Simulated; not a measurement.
# 1T-ZrS2 monolayer in a perpendicular field, part 2 of 4

Aim: how the 1T-ZrS2 monolayer screens a field along its normal, and what the field does to its bands. A positive field points along +c.

Plane-wave DFT, r2SCAN-D4, built-in PAW (set soft_1); PAW set soft_1 (the session's first sound run).

So far. Step 2 (Relaxation): The lattice constant a goes from 3.680 to 3.686 Å.

## 3. Single point, field 0

A sawtooth potential applies the field, turning back in the middle of the vacuum. With the dipole correction the typed value is the field outside the slab. The induced dipole is small, so the SCF threshold is tight.

The cell differs from the one that the last finished run ended in (c 37.351 → 20.874 Å).

File input.yaml:

```yaml
crystal:
  lattice:
    - [3.6855733273, 0.0, 0.0]
    - [-1.8427866636, 3.1918001289, 0.0]
    - [0.0, 0.0, 20.8741642621]
  atoms:
    - { symbol: S, position: [0.6666666667, 0.3333333333, 0.431154986] }
    - { symbol: Zr, position: [0.0, 0.0, 0.5] }
    - { symbol: S, position: [0.3333333333, 0.6666666667, 0.568845014] }
kpoints:
  mp_grid: { grid: [18, 18, 1] }
  band_path:
    path: [[0, 0, 0], [0.5, 0, 0], [0.33333333, 0.33333333, 0], [0, 0, 0]]
    npoints: 16
hamiltonian:
  xc: r2scan
  dispersion: d4
  pseudopotentials: { kind: paw, paw: { folder: soft_1 } }
scf:
  occupations: { method: fermi_dirac, width: 0.02585 }
  convergence: { dr2_threshold: 1.0e-10 }
efield:
  axis: 3
  dipole_correction: true
  ramp_position: 0.97
  ramp_width: 0.06
  amplitude: 0
output:
  dos: { projected: true, e_range: [-6, 5] }
  bader: true
  write_potential: true
  write_density: true
  volumetric_format: npy
  elf: true
```

Started as:

```console
$ dft run input.yaml --threads 4 --pin off --max-ram 6144MiB --backend cpu --events-out ev --progress --plain --runs-dir out
```

Numbers of over 12 decimals in the logs are rounded to 6 here.

What it wrote:

```text
[...]
Crystal: 3 atoms, lattice volume = 245.556 Å³
Basis set: ecut = 500 eV, 6257 PW (Γ), exchange–correlation on 108×108×640 points (64 copies of the dense FFT grid, shifted against one another)
Bands: 16, of which v1, the nominal top of the filled ones, is band 12 counted from 1 (11 counted from 0)
Symmetry: 6 space group operations
k-points: 37 of 324 (time reversal used)
[...]
SCF iter   1: F=—  HF=-6012.825088 eV  |F-HF|=—  |Δ(HF+E_count)|=         —  Δρ=2.81e-2  dr2=3.17e0  dr2_τ=1.26e-1  ethr=3.10e-3  p=0.000 e·Å  D=1.43e-14 V/Å  ΔV_dip=-0.00 eV  dr2_dipole=5.47e-9  V_vac-E_F(+/−)=7.15/7.15 eV  ⟨swp⟩=10.8  Hψ=4662  notcnv=0
efield: sawtooth ramp at fractional position 0.9700 (set: `efield.ramp_position`, or a place that a band, a saddle search or an elastic batch's reference lends), width 0.0600; the density the first Hamiltonian is built on has a dipole p = 0.000 e·Å; the dipole correction subtracts the counter field D = 1.43e-14 V/Å, which shifts the + side's vacuum level by -0.00 eV against the − side's; the planar-averaged density in the ramp window peaks in size at 8.1e-8 e/Å³
[...]
SCF iter   2: F=—  HF=-6012.326992 eV  |F-HF|=—  |Δ(HF+E_count)|=   4.98e-1  Δρ=1.48e-2  dr2=1.00e0  dr2_τ=1.66e-1  ethr=3.10e-3  p=0.000 e·Å  D=4.49e-5 V/Å  ΔV_dip=-0.00 eV  dr2_dipole=1.02e-7  V_vac-E_F(+/−)=6.61/6.61 eV  ⟨swp⟩=5.1  Hψ=1902  notcnv=0
[...]
SCF iter  12: F=-6012.203118 eV  HF=-6012.203118 eV  |F-HF|=5.09e-11  |Δ(HF+E_count)|=  6.37e-11  Δρ=1.25e-7  dr2=6.84e-11  dr2_τ=8.19e-12  ethr=1.00e-12  p=-0.000 e·Å  D=-6.53e-9 V/Å  ΔV_dip=0.00 eV  dr2_dipole=3.72e-13  V_vac-E_F(+/−)=6.03/6.03 eV  ⟨swp⟩=4.3  Hψ=1996  notcnv=0
SCF 1 converged in 12 iterations: F = -6012.203118 eV  dr2 = 6.84e-11
[...]
NSCF: frozen V_eff on 49 k-points
efield: sawtooth ramp at fractional position 0.9700 (kept from the solve that this one continues, or follows in the run), width 0.0600; the density the first Hamiltonian is built on has a dipole p = -0.000 e·Å; the dipole correction subtracts the counter field D = -6.53e-9 V/Å, which shifts the + side's vacuum level by +0.00 eV against the − side's; the planar-averaged density in the ramp window peaks in size at 9.9e-8 e/Å³
[...]
SCF converged after 12 iterations
Free energy (F): -6012.203118 eV
[...]
Internal energy: -6012.203118 eV  (E = F + TS)
E sigma→0 (E₀):  -6012.203118 eV
Fermi energy:    -2.294295 eV
Dipole field:    D = -0.000001 V/Å  (p = -0.000001 e·Å, saw-weighted, corrected)
Work function:   Φ+ = 6.0328 eV   Φ− = 6.0328 eV
Levels:          The Fermi level and band energies are counted from a zero that moves with the ramp; work functions are not
[...]
--- Band table (eV; the first three rows and the last of 37) ---
  k-point 0: bands = [... 8 lower, -5.8009, -3.8309, -3.0640, -3.0640, -1.0354, -1.0354, 0.0290, 2.5906]
  k-point 1: bands = [... 8 lower, -5.7813, -3.7522, -3.2751, -3.1553, -0.9909, -0.9209, 0.0657, 2.4129]
  k-point 2: bands = [... 8 lower, -5.7270, -3.7956, -3.5667, -3.3703, -0.9488, -0.6408, 0.1774, 2.0963]
  k-point 36: bands = [... 8 lower, -6.1500, -4.8465, -4.8465, -4.5915, -0.3104, 0.5202, 0.5202, 2.6302]
--- Bader charges: 3 sites ---
  site symbol  charge [e]  shift [e]
     0      S     -1.1008     0.0001
     1     Zr      2.2016     0.0002
     2      S     -1.1008     0.0001
  estimated error of the sums over rays = 7.2e-4 e
```

Run time: 20 s. Hardware: 4 threads of Arm Neoverse V2, shared host; peak memory 0.93 GiB; 77 s of CPU time.

Numbers from this step:

| Property | Result |
| --- | --- |
| gap on the k-mesh | 1.565 eV |
| dipole along the normal | -1.01e-6 e·Å |
| gap along the path | 1.565 eV |
| smallest direct gap along the path | 2.029 eV |
| ionisation energy, upper face | 6.803 eV |
| electron affinity, upper face | 5.238 eV |
| gap, the smaller of path and mesh | 1.565 eV |

Running mean over a fixed 2.7 Å (it still follows the layers) of the planar mean; the ramp of the sawtooth is left out. The electron's electrostatic potential energy less the Fermi level by z:

```csv
z (Å),electron's electrostatic potential energy less the Fermi level (eV)
3.0,6.03
3.5,6.03
4.0,6.03
4.5,6.03
5.0,6.03
5.5,6.03
6.0,6.01
6.5,5.91
7.0,5.41
7.5,3.82
8.0,1.65
8.5,-0.720
9.0,-3.80
9.5,-6.87
10.0,-8.35
10.5,-8.60
11.0,-8.15
11.5,-6.20
12.0,-2.96
12.5,-0.0828
13.0,2.22
13.5,4.31
14.0,5.62
14.5,5.95
15.0,6.02
15.5,6.03
16.0,6.03
16.5,6.03
17.0,6.03
17.5,6.03
18.0,6.03
```

The density of states has structure finer than the step of the table below, so its rows give means over 0.25 eV, whole bins alone (the curve runs from -6 to 2.79 eV). Peaks (eV: height): -3.770: 8.69, -3.380: 5.74, -3.190: 8.42, -2.910: 7.72, -2.770: 10.0, -1.890: 8.19, -1.090: 7.24.

The density of states by energy, zero at the Fermi level of the run, which the smearing sets inside the gap; means over each step:

energy (eV), density of states (states/eV a cell) and a bar:
```
    -5.25        0.0 
    -5.00        0.5 ###
    -4.75        1.2 #######
    -4.50        1.7 ##########
    -4.25        2.8 ################
    -4.00        4.4 ##########################
    -3.75        4.9 #############################
    -3.50        2.2 #############
    -3.25        5.1 ##############################
    -3.00        3.7 ######################
    -2.75        4.7 ############################
    -2.50        2.1 ############
    -2.25        1.6 #########
    -2.00        3.2 ###################
    -1.75        4.0 ########################
    -1.50        2.2 #############
    -1.25        2.5 ###############
    -1.00        1.5 #########
    -0.75        0.1 #
    -0.50        0.0 
    -0.25        0.0 
     0.00        0.0 
     0.25        0.0 
     0.50        0.0 
     0.75        0.3 ##
     1.00        1.4 ########
     1.25        2.2 #############
     1.50        2.4 ##############
     1.75        2.0 ############
     2.00        1.2 #######
     2.25        1.3 ########
     2.50        2.2 #############
```

Projected DOS per atom over height of the atomic layer and energy from the Fermi level. Layers: S Zr S from below.

Ten even steps from '_' (0.00 states/eV) to '@' (2.01 states/eV), each cell a mean:
```
..@@..
__==__
__##__
..@@..
__++__
______
______
______
______
--__--
==__==
%%..%%
--..--
++::++
%%++%%
++++++
%%++%%
++==++
::::::
______
______
______
```
Columns: height of the atomic layer (Å) from 9 to 11.9; rows upwards: energy from the Fermi level (eV) from -5.96 to 2.77.

Electronic bands along the path, in eV, zero at the Fermi level of the run, which the smearing sets inside the gap:

```csv
point,band 9,band 10,band 11,band 12,band 13,band 14,band 15,band 16
Γ,-3.51,-1.54,-0.77,-0.77,1.26,1.26,2.32,4.88
halfway,-3.25,-2.98,-1.61,-1.15,1.15,2.45,2.90,4.24
M,-3.24,-2.95,-1.88,-1.74,0.80,2.99,3.29,5.23
halfway,-2.93,-2.89,-2.55,-1.95,1.45,2.93,3.00,4.71
K,-3.86,-2.55,-2.55,-2.30,1.98,2.81,2.81,4.92
halfway,-3.46,-2.73,-2.26,-1.18,1.74,1.99,3.16,4.20
Γ,-3.51,-1.54,-0.77,-0.77,1.26,1.26,2.32,4.88
```

The electronic bands as a text plot (rows in eV, shown from -5.0 to 4.1 only):

```
    3.9 |       +
    3.6 |
    3.2 |            +++++++++++++++         ++++++++++
    2.8 |       +++++++++++++++++++++++++++++          +++
    2.4 |+++++++ ++++                        ++++         +++++++
    2.0 |      ++                      +++++++++ ++++++
    1.7 |   +++                     +++         +++++++++++++
    1.3 |+++++++++++             +++                        +++++
    0.9 |           +++++++++++++
    0.5 |
    0.1 |
   -0.2 |
   -0.6 |**                                                    **
   -1.0 | **********                                ************
   -1.4 |********** ****                         ***     ********
   -1.8 |    **    *****************         ****      ** **
   -2.1 |      *                **  *********       ***  *
   -2.5 |       ***               *************  ***  ***
   -2.9 |          *  ****************      **********
   -3.3 |   ********************     **      ******************
   -3.7 |******* *******************   ******       ***   *******
   -4.0 |      ******               ************************
   -4.4 |******      ****           ***     ****            *****
   -4.8 |                ***********
         Γ                   M           K                      Γ
```

ELF in the ca plane at fractional y = 0.000, with atoms of Zr within 0.2 Å of it. It is the smooth field of the valence electrons, not physical close to the nuclei.

Values, 6 rows by 16 columns, each cell a mean:
```
0.00 0.00 0.00 0.00 0.00 0.00 0.05 0.13 0.63 0.55 0.10 0.03 0.00 0.00 0.00 0.00
0.00 0.00 0.00 0.00 0.00 0.04 0.34 0.52 0.29 0.30 0.55 0.25 0.02 0.00 0.00 0.00
0.00 0.00 0.00 0.00 0.00 0.12 0.60 0.77 0.37 0.50 0.78 0.50 0.06 0.00 0.00 0.00
0.00 0.00 0.00 0.00 0.00 0.10 0.55 0.74 0.30 0.42 0.75 0.45 0.05 0.00 0.00 0.00
0.00 0.00 0.00 0.00 0.00 0.02 0.22 0.36 0.44 0.37 0.39 0.15 0.01 0.00 0.00 0.00
0.00 0.00 0.00 0.00 0.00 0.00 0.03 0.11 0.58 0.56 0.06 0.02 0.00 0.00 0.00 0.00
```
Columns run along c (16.0 Å, from fractional 0.08 to 0.85 of the cell), rows up along a (3.7 Å). Atoms in or near the plane, at fractional coordinates: Zr at (0.50, 0.00).

Valence density in the ca plane at fractional y = 0.000, with atoms of Zr within 0.2 Å of it. It is the smooth field of the valence electrons, not physical close to the nuclei.

Ten steps, logarithmic in the rise over the least value, from '0' (0.0 e/Å³) to '9' (4.1 e/Å³), each cell a mean:
```
00000000000000000011248999742110000000000000
00000000000000000012346888633210000000000000
00000000000000000123344555443321000000000000
00000000000000000134444333444421000000000000
00000000000000001234544333455431000000000000
00000000000000000234444333444431000000000000
00000000000000000123444444444321000000000000
00000000000000000112345776533211000000000000
00000000000000000012247999742110000000000000
00000000000000000011258999842100000000000000
```
Columns run along c (16.0 Å, from fractional 0.08 to 0.85 of the cell), rows up along a (3.7 Å). Atoms in or near the plane, at fractional coordinates: Zr at (0.50, 0.00).

Electrostatic potential energy in the ca plane at fractional y = 0.000, with atoms of Zr within 0.2 Å of it. With pseudopotentials it is smooth inside the atoms' cores, unlike the true potential.

Ten even steps from '0' (-42 eV) to '9' (4 eV), each cell a mean:
```
99999999999999999999861000168999999999999999
99999999999999999999874000478999999999999999
99999999999999999999887546789999999999999999
99999999999999999999888888888999999999999999
99999999999999999998888888888899999999999999
99999999999999999998888888888899999999999999
99999999999999999999888767888999999999999999
99999999999999999999886313689999999999999999
99999999999999999999862000278999999999999999
99999999999999999999850000168999999999999999
```
Columns run along c (16.0 Å, from fractional 0.08 to 0.85 of the cell; values clipped at the 3rd and 97th percentile), rows up along a (3.7 Å). Atoms in or near the plane, at fractional coordinates: Zr at (0.50, 0.00).

The gap is 1.56 eV, with the valence edge 6.80 eV and the conduction edge 5.24 eV under the upper vacuum level.

## 4. Single point, field 0.1 V/Å

input.yaml: that of step 3 with these lines changed.

```diff
@@ -24,8 +24,6 @@
   dipole_correction: true
-  ramp_position: 0.97
-  ramp_width: 0.06
-  amplitude: 0
+  ramp_position: 0.9401
+  ramp_width: 0.1198
+  amplitude: 0.1
 output:
-  dos: { projected: true, e_range: [-6, 5] }
-  bader: true
   write_potential: true
@@ -33,2 +31 @@
   volumetric_format: npy
-  elf: true
```

What it wrote:

```text
[...]
Crystal: 3 atoms, lattice volume = 245.556 Å³
Basis set: ecut = 500 eV, 6257 PW (Γ), exchange–correlation on 108×108×640 points (64 copies of the dense FFT grid, shifted against one another)
Bands: 16, of which v1, the nominal top of the filled ones, is band 12 counted from 1 (11 counted from 0)
Symmetry: 6 space group operations
k-points: 37 of 324 (time reversal used)
[...]
--- Band table (eV; the first three rows and the last of 37) ---
  k-point 0: bands = [... 8 lower, -5.8012, -3.8313, -3.0643, -3.0643, -1.0358, -1.0358, 0.0285, 2.5903]
  k-point 1: bands = [... 8 lower, -5.7817, -3.7526, -3.2754, -3.1556, -0.9912, -0.9213, 0.0653, 2.4123]
  k-point 2: bands = [... 8 lower, -5.7274, -3.7959, -3.5671, -3.3706, -0.9492, -0.6411, 0.1769, 2.0955]
  k-point 36: bands = [... 8 lower, -6.1505, -4.8610, -4.8327, -4.5917, -0.3108, 0.5180, 0.5217, 2.6221]
[key lines of the parts left out:]
SCF converged after 13 iterations
Free energy (F): -6012.204622 eV
Fermi energy:    -2.294614 eV
Dipole field:    D = 0.022164 V/Å  (p = 0.030077 e·Å, saw-weighted, corrected)
```

The job ended after 15 s (4 threads; peak memory 0.92 GiB; 60 s of CPU time).

The dipole is 0.0301 e·Å, and the gap 1.565 eV.

## 5. Atoms held, field -0.1 V/Å

input.yaml: that of step 4 with these lines changed.

```diff
@@ -26,3 +26,3 @@
   ramp_width: 0.1198
-  amplitude: 0.1
+  amplitude: -0.1
 output:
```

What it wrote:

```text
[...]
Crystal: 3 atoms, lattice volume = 245.556 Å³
Basis set: ecut = 500 eV, 6257 PW (Γ), exchange–correlation on 108×108×640 points (64 copies of the dense FFT grid, shifted against one another)
Bands: 16, of which v1, the nominal top of the filled ones, is band 12 counted from 1 (11 counted from 0)
Symmetry: 6 space group operations
k-points: 37 of 324 (time reversal used)
[...]
--- Band table (eV; the first three rows and the last of 37) ---
  k-point 0: bands = [... 8 lower, -5.8012, -3.8313, -3.0643, -3.0643, -1.0357, -1.0357, 0.0285, 2.5903]
  k-point 1: bands = [... 8 lower, -5.7817, -3.7526, -3.2754, -3.1556, -0.9912, -0.9213, 0.0653, 2.4123]
  k-point 2: bands = [... 8 lower, -5.7274, -3.7959, -3.5671, -3.3706, -0.9492, -0.6411, 0.1769, 2.0955]
  k-point 36: bands = [... 8 lower, -6.1505, -4.8609, -4.8327, -4.5917, -0.3108, 0.5180, 0.5217, 2.6221]
[key lines of the parts left out:]
SCF converged after 14 iterations
Free energy (F): -6012.204622 eV
Fermi energy:    -2.294613 eV
Dipole field:    D = -0.022161 V/Å  (p = -0.030073 e·Å, saw-weighted, corrected)
```

Wall time 16 s (4 threads); peak memory 0.92 GiB; 64 s of CPU time.

The dipole is -0.0301 e·Å, and the gap 1.565 eV.

## 6. Single point, field 0.5 V/Å

input.yaml: that of step 5 with these lines changed.

```diff
@@ -24,5 +24,5 @@
   dipole_correction: true
-  ramp_position: 0.9401
-  ramp_width: 0.1198
-  amplitude: -0.1
+  ramp_position: 0.8619
+  ramp_width: 0.2763
+  amplitude: 0.5
 output:
```

What it wrote:

```text
[...]
Crystal: 3 atoms, lattice volume = 245.556 Å³
Basis set: ecut = 500 eV, 6257 PW (Γ), exchange–correlation on 108×108×640 points (64 copies of the dense FFT grid, shifted against one another)
Bands: 16, of which v1, the nominal top of the filled ones, is band 12 counted from 1 (11 counted from 0)
Symmetry: 6 space group operations
k-points: 37 of 324 (time reversal used)
[...]
--- Band table (eV; the first three rows and the last of 37) ---
  k-point 0: bands = [... 8 lower, -5.8105, -3.8402, -3.0727, -3.0727, -1.0439, -1.0439, 0.0169, 2.1124]
  k-point 1: bands = [... 8 lower, -5.7909, -3.7616, -3.2837, -3.1640, -0.9995, -0.9294, 0.0535, 2.1528]
  k-point 2: bands = [... 8 lower, -5.7367, -3.8046, -3.5756, -3.3789, -0.9576, -0.6494, 0.1650, 2.0584]
  k-point 36: bands = [... 8 lower, -6.1615, -4.9260, -4.7849, -4.5979, -0.3192, 0.5022, 0.5203, 2.5808]
[key lines of the parts left out:]
SCF converged after 12 iterations
Free energy (F): -6012.240719 eV
Fermi energy:    -2.302697 eV
Dipole field:    D = 0.110883 V/Å  (p = 0.150471 e·Å, saw-weighted, corrected)
```

Wall time 16 s (4 threads); peak memory 0.93 GiB; 61 s of CPU time.

The dipole is 0.150 e·Å, and the gap 1.566 eV.

## 7. Atoms held, field -0.3 V/Å

input.yaml: that of step 6 with these lines changed.

```diff
@@ -24,6 +24,8 @@
   dipole_correction: true
-  ramp_position: 0.8619
-  ramp_width: 0.2763
-  amplitude: 0.5
+  ramp_position: 0.9367
+  ramp_width: 0.1266
+  amplitude: -0.3
 output:
+  dos: { projected: true, e_range: [-6, 5] }
+  bader: true
   write_potential: true
@@ -31 +33,2 @@
   volumetric_format: npy
+  elf: true
```

What it wrote:

```text
[...]
Crystal: 3 atoms, lattice volume = 245.556 Å³
Basis set: ecut = 500 eV, 6257 PW (Γ), exchange–correlation on 108×108×640 points (64 copies of the dense FFT grid, shifted against one another)
Bands: 16, of which v1, the nominal top of the filled ones, is band 12 counted from 1 (11 counted from 0)
Symmetry: 6 space group operations
k-points: 37 of 324 (time reversal used)
[...]
k-point 2: bands = [... 8 lower, -5.7303, -3.7986, -3.5698, -3.3732, -0.9518, -0.6437, 0.1732, 2.0882]
  k-point 36: bands = [... 8 lower, -6.1540, -4.8919, -4.8072, -4.5936, -0.3134, 0.5117, 0.5226, 2.6034]
--- Bader charges: 3 sites ---
  site symbol  charge [e]  shift [e]
     0      S     -1.0863     0.0001
     1     Zr      2.2015     0.0002
     2      S     -1.1152     0.0001
  estimated error of the sums over rays = 7.0e-4 e
[key lines of the parts left out:]
SCF converged after 14 iterations
Free energy (F): -6012.216651 eV
Fermi energy:    -2.297156 eV
Dipole field:    D = -0.066489 V/Å  (p = -0.090228 e·Å, saw-weighted, corrected)
```

Elapsed: 22 s, on 4 threads; peak memory 0.93 GiB; 88 s of CPU time.

The dipole is -0.0902 e·Å, and the gap 1.565 eV.

## 8. Response, atoms held

This step: plane-wave DFT, r2SCAN-D4, built-in PAW (set soft_1); response to a field along the normal, atoms held; PAW set soft_1.

The dipoles give the slope, and the difference of two potentials shows where the field is screened.

Numbers from this step:

```yaml
equivalent_conductor_thickness_p_eps_0ae: 4.626 Å
distance_between_the_outer_atoms: 2.874 Å
```

The dipole of the cell by applied field:

```csv
applied field (V/Å),dipole of the cell (e·Å)
-0.300,-0.0902
-0.100,-0.0301
0.000,-1.0e-6
0.100,0.0301
0.500,0.150
```

Local field over the applied field, running mean. From the potentials at -0.1 and 0.1 V/Å; running mean over 2.5 Å. Local field over applied field against z:

```csv
z (Å),local field over applied field
4.04,1.000
4.44,1.000
4.70,0.999
5.09,0.998
5.48,0.994
5.74,0.989
6.13,0.973
6.52,0.938
6.78,0.896
7.18,0.801
7.44,0.719
7.83,0.584
8.22,0.444
8.48,0.353
8.87,0.234
9.26,0.148
9.52,0.111
9.92,0.0822
10.31,0.0713
10.57,0.0713
10.96,0.0823
11.35,0.111
11.61,0.148
12.00,0.234
12.39,0.353
12.65,0.444
13.05,0.584
13.44,0.719
13.70,0.801
14.09,0.896
14.35,0.938
14.74,0.973
15.13,0.989
15.39,0.994
15.79,0.998
16.18,0.999
16.44,1.000
16.83,1.000
```

Electrons, planar mean, per unit field. Table of induced electron density by z:

```csv
z (Å),induced electron density (e/Å³ per V/Å)
4.5,1.7e-6
5.0,6.1e-6
5.5,2.2e-5
6.0,7.8e-5
6.5,2.7e-4
7.0,8.3e-4
7.5,0.00211
8.0,0.00364
8.5,0.00266
9.0,6.3e-4
9.5,2.8e-4
10.0,-6.2e-4
10.5,1.0e-4
11.0,5.8e-4
11.5,-5.1e-4
12.0,-8.5e-4
12.5,-0.00327
13.0,-0.00335
13.5,-0.00171
14.0,-6.3e-4
14.5,-2.0e-4
15.0,-5.7e-5
15.5,-1.6e-5
16.0,-4.4e-6
16.5,-1.2e-6
```

The smaller of the gaps on the path and on the k-mesh, counted as 0 under 0.03 eV. The gap stays at 1.57 eV for applied field from -0.3 to 0.5 V/Å.

By hand: between -0.1 and 0.1 V/Å the dipole changes by 0.06015 e·Å, a slope of 0.3008 e·Å²/V. A perfect conductor of thickness t has p = ε₀AEt, so t = 180.95 × 0.3008 / 11.764 = 4.63 Å (e/ε₀ = 180.95 V·Å, A in Å²).

The induced dipole is that of a conductor 4.63 Å thick.

[end of part 2 of 4]

[Logs are printed without paths, hosts, clocks, repeated set-up lines and the standing remarks that a program may print on its own settings, such as how far it seeks lower states.]

[Hosts, paths, dates, database ids (printed as entryN), source tags and the programs' standing remarks are cut or masked in the printed files.]

[Maps of the electrostatic potential energy from the program leave out the sawtooth potential of an applied field or a dipole correction, so their vacuum need not be flat; planar profiles and work functions include it.]
